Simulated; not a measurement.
# Ru/BeO/Pd: conductance against the thickness of the layer, part 3 of 3

How fast does the current through Ru/BeO/Pd fall with each added layer? The lower electrode is Ru hcp(0001), the upper one Pd fcc(111); the barrier is BeO wurtzite(0001) (whole bilayers). In the first transport cell, after relaxation, the nearest pair of electrode and barrier is Ru–O at 2.15 Å, along the normal, at the lower face and Pd–Be at 2.39 Å, along the normal, at the upper one. All share a net of side 2.72 Å, which strains the lower electrode by +0.0 %, the upper one by -2.4 % and the barrier by +0.4 %, against typed lattice constants near PBE's. The first steps treat the bulk electrodes alone.

PBE DFT, plane waves, PAW files (the session's first sound run).

So far, transmission at the Fermi level (a spin, zone mean): step 5 (transmission over a wide range of energy) 5.9e-5; step 6 (conductance, atomic planes in the barrier 4, gap between the electrodes 7.22 Å) 0.00561; step 7 (conductance, 27 atoms) 5.7e-5; step 8 (conductance, atomic planes in the barrier 12, gap between the electrodes 16.03 Å) 8.9e-7; step 10 (conductance, atomic planes in the barrier 20, gap between the electrodes 24.84 Å) 3.6e-10.

### Step 13. A repeat with changed settings, 27 atoms

This step: PBE DFT, plane waves, PAW files; ballistic transmission by layer matching between semi-infinite leads; changed: output.transmission.leads = [[0, 13], [1, 26]].

System of this step: Ru/BeO/Pd. The cell holds 27 atoms: 11 Ru, 4 O, 4 Be and 8 Pd. Its edges and angles: a = 2.720 Å, b = 2.720 Å, c = 63.373 Å, α = 90.0°, β = 90.0°, γ = 120.0°. Regions: left electrode, 11 atoms (11 Ru); barrier, 8 atoms (4 O and 4 Be); right electrode, 8 atoms (8 Pd). Vacuum lies along c.

The setting was drawn as a possible misstep, on purpose. Where the input is shown as a difference, that is against the step before, not the twin.

input.yaml

```yaml
crystal:
  lattice:
    - [2.72, 0.0, 0.0]
    - [-1.36, 2.3555890983, 0.0]
    - [0.0, 0.0, 63.3725968947]
  atoms:
    - { symbol: Ru, position: [0.33333333, 0.66666667, 0.1104578373] }
    - { symbol: Ru, position: [0.0, 0.0, 0.144366994] }
    - { symbol: Ru, position: [0.33333333, 0.66666667, 0.1782761506] }
    - { symbol: Ru, position: [0.0, 0.0, 0.2121853073] }
    - { symbol: Ru, position: [0.33333333, 0.66666667, 0.2460944639] }
    - { symbol: Ru, position: [0.0, 0.0, 0.2800036206] }
    - { symbol: Ru, position: [0.33333333, 0.66666667, 0.3139127772] }
    - { symbol: Ru, position: [0.0, 0.0, 0.3478219339] }
[... 15 atom lines left out ...]
    - { symbol: Pd, position: [0.66666667, 0.33333333, 0.7792129553] }
    - { symbol: Pd, position: [0.0, 0.0, 0.8159893577] }
    - { symbol: Pd, position: [0.33333333, 0.66666667, 0.8527657602] }
    - { symbol: Pd, position: [0.66666667, 0.33333333, 0.8895421627] }
kpoints:
  mp_grid: { grid: [12, 12, 1] }
scf:
  occupations: { method: fermi_dirac, width: 0.1 }
  max_iter: 150
hamiltonian:
  xc: pbe
output:
  transmission:
    kmesh: [18, 18]
    e_range: [-3, 3]
    de: 0.1
    leads: [[0, 13], [1, 26]]
  dos: { projected: true, e_range: [-6, 5], de: 0.05 }
  write_potential: true
  write_density: true
  volumetric_format: npy
```

The run is started by

```bash
dft run input.yaml --threads 4 --pin off --max-ram 12288MiB --backend cpu --events-out ev --progress --plain --runs-dir out
```

Elapsed: 0.05 s, on 4 threads of Arm Neoverse V2, shared host; peak memory 0.1 GiB.

The program refused the input before any cycle.

The program's message: “Error: inconsistent input (output.transmission.leads, crystal): the sites of the lead [0, 13] differ in their species, or no multiple of their step up to half the cell repeats the moments and Hubbard …”

The change that led to it: output.transmission.leads = [[0, 13], [1, 26]].

### Step 14. The same cell, other settings, 23 atoms

This step: PBE DFT, plane waves, PAW files; ballistic transmission by layer matching between semi-infinite leads; changed: hamiltonian.hubbard = {"sites": [{"species": "Ru", "l": "d", "u_eff": 3.0}], "double_counting": "fll"}.

System of this step: Ru/BeO/Pd. The cell holds 23 atoms: 11 Ru, 2 O, 2 Be and 8 Pd. Cell: a = 2.720 Å, b = 2.720 Å, c = 58.968 Å, α = 90.0°, β = 90.0°, γ = 120.0°. Regions: left electrode, 11 atoms (11 Ru); barrier, 4 atoms (2 O and 2 Be); right electrode, 8 atoms (8 Pd). Vacuum lies along c.

This run repeats an earlier one, its twin (the conductance run, 4 atomic planes between the electrodes), with two settings changed (hamiltonian.hubbard.sites, hamiltonian.hubbard.double_counting; files written aside). It is meant to test what a Hubbard term shifts. Where the input is shown as a difference, that is against the step before, not the twin.

input.yaml

```yaml
crystal:
  lattice:
    - [2.72, 0.0, 0.0]
    - [-1.36, 2.3555890983, 0.0]
    - [0.0, 0.0, 58.9676943255]
  atoms:
    - { symbol: Ru, position: [0.33333333, 0.66666667, 0.1187090674] }
    - { symbol: Ru, position: [0.0, 0.0, 0.1551512471] }
    - { symbol: Ru, position: [0.33333333, 0.66666667, 0.1915934269] }
    - { symbol: Ru, position: [0.0, 0.0, 0.2280356066] }
    - { symbol: Ru, position: [0.33333333, 0.66666667, 0.2644777863] }
    - { symbol: Ru, position: [0.0, 0.0, 0.3009199661] }
    - { symbol: Ru, position: [0.33333333, 0.66666667, 0.3373621458] }
    - { symbol: Ru, position: [0.0, 0.0, 0.3738043255] }
    - { symbol: Ru, position: [0.33333333, 0.66666667, 0.4102465053] }
    - { symbol: Ru, position: [0.0, 0.0, 0.446688685] }
    - { symbol: Ru, position: [0.33333333, 0.66666667, 0.4815601145] }
    - { symbol: O, position: [0.33333333, 0.66666667, 0.5179409216] }
    - { symbol: Be, position: [0.66666667, 0.33333333, 0.5260085177] }
    - { symbol: O, position: [0.66666667, 0.33333333, 0.5548233362] }
    - { symbol: Be, position: [0.33333333, 0.66666667, 0.5634858672] }
    - { symbol: Pd, position: [0.33333333, 0.66666667, 0.6039939077] }
    - { symbol: Pd, position: [0.66666667, 0.33333333, 0.6441492751] }
    - { symbol: Pd, position: [0.0, 0.0, 0.6836728847] }
    - { symbol: Pd, position: [0.33333333, 0.66666667, 0.7231964943] }
    - { symbol: Pd, position: [0.66666667, 0.33333333, 0.7627201039] }
    - { symbol: Pd, position: [0.0, 0.0, 0.8022437134] }
    - { symbol: Pd, position: [0.33333333, 0.66666667, 0.841767323] }
    - { symbol: Pd, position: [0.66666667, 0.33333333, 0.8812909326] }
kpoints:
  mp_grid: { grid: [12, 12, 1] }
scf:
  occupations: { method: fermi_dirac, width: 0.1 }
  max_iter: 150
hamiltonian:
  xc: pbe
  hubbard: { sites: [{ species: Ru, l: d, u_eff: 3.0 }], double_counting: fll }
output:
  transmission:
    kmesh: [36, 36]
    e_range: [-0.26, 0.27]
    de: 0.0375
    leads: [[4, 6], [19, 20]]
```

Elapsed: 1.7 min, on 4 threads; peak memory 2.7 GiB.

The run ended with an error after its SCF cycle had converged; no result of it is taken.

The program's message: “Error: transmission: the Hubbard projectors on the atom 5 (counted from 0) do not fall off within 12 Å along the current: a higher cutoff may end them, or hamiltonian.hubbard.projectors: atomic, which …”

### Step 15. Summary of results

| Item | Value |
| --- | --- |
| 1/G at 7.22 Å gap | 0.147 Ω um² |
| 1/G at 24.8 Å gap | 2.2e6 Ω um² |
| decay constant β | 0.93 Å⁻¹ |

In words: A fit of ln G against d gives β = 0.93 Å⁻¹, and step by step the slopes are 1.05, 0.94, 0.89 and 0.88 Å⁻¹. They agree within a fifth, so G falls as one exponential, by a factor of ten every 2.5 Å. At the Fermi level the layers of the barrier in the wide-window run (8 planes) hold from 1.5e-4 to 0.041 states an eV and atom. A semilocal functional narrows gaps, which tends to make the decay too slow. For band edges and narrow resonances between the energies solved the program's estimate reaches 2821 %, so such features can't be ruled out. The program's largest other error estimate on these conductances is 57 %, from the leads' potential steps, in the run that gave 6.8e10 S/m². In 5 of these 5 runs a lead's potential steps by more than 25 meV, which the program flags as too much. No spin-orbit coupling, phonons, disorder or image charges enter; the interfaces are ordered, one cell wide and lattice-matched by strain. Semilocal gaps are too small, which can bring a band edge of the barrier nearer to the Fermi level than it is.

[Logs are printed without paths, hosts, clocks, repeated set-up lines and the standing remarks that a program may print on its own settings, such as how far it seeks lower states.]

[Hosts, paths, dates, database ids (printed as entryN), source tags and the programs' standing remarks are cut or masked in the printed files.]
